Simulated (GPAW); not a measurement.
## MoSeS (multilayer of trigonal-prismatic sheets): G0W0 with GPAW, start to end

The cell holds 9 atoms: 3 Mo, 3 S and 3 Se. Its edges and angles: a = 3.178 Å, b = 3.178 Å, c = 26.800 Å, α = 90.0°, β = 90.0°, γ = 120.0°. Vacuum lies along c.

```xyz
9
Lattice="3.1783 0.0000 0.0000 -1.5892 2.7525 0.0000 0.0000 0.0000 26.8000" Properties=species:S:1:pos:R:3
Mo    0.0000    1.8350    7.1740
S     1.5892    0.9175    8.6935
Se    1.5892    0.9175    5.4842
Mo    1.5892    0.9175   13.4578
S     0.0000    1.8350   14.9776
Se    0.0000    1.8350   11.7647
Mo    0.0000    1.8350   19.7420
S     1.5892    0.9175   21.2577
Se    1.5892    0.9175   18.0484
```

```yaml
method: DFT, LDA, plane waves, PAW (and 1 further level or step)
program: GPAW 26.7.0
settings_of_one_run: cutoff 550 eV, GPAW PAW setups 1.2.1 data release, 9×9×1 k-mesh
cost: 5 runs, 3.9 min in all on 12 MPI ranks of Arm Neoverse V2, shared host (the runs of this entry)
notes: Values taken over the cell’s volume include its vacuum. The start is a generated structure, not a measured one. Limits: no spin-orbit coupling. Bands and cutoff are finite, so the gap is not at the basis limit. The miss can reach some tenths of an eV and take either sign; the mesh is an error of its own. Mesh or cutoff lie under what a gap needs, so these runs test behaviour and cost; their gaps are not to be quoted.
lda_gap: 0.57 eV, indirect
g0w0_gap_on_the_mesh: 0.77 eV
gw_settings: 6×6×1 mesh, 114 bands, screening to 36 eV, full frequency, Hilbert transform
known_limits: not at the basis limit; no spin-orbit coupling
```

G0W0 moves the gap on the mesh from 0.57 eV to 0.77 eV (+0.20 eV), with Z of 0.74 and 0.75 at the edges. Only 3 of the mesh's irreducible points were corrected, so a valley elsewhere could overtake.

[Paths, hosts, dates, memory and timing lines, banners, echoed tables and standing remarks are left out of the program output.]

[Logs are printed without paths, hosts, clocks, repeated set-up lines and the standing remarks that a program may print on its own settings, such as how far it seeks lower states.]

[Runs of the session that timed out or met a known fault of the program may be left out.]

[Hosts, paths, dates, database ids (printed as entryN), source tags and the programs' standing remarks are cut or masked in the printed files.]
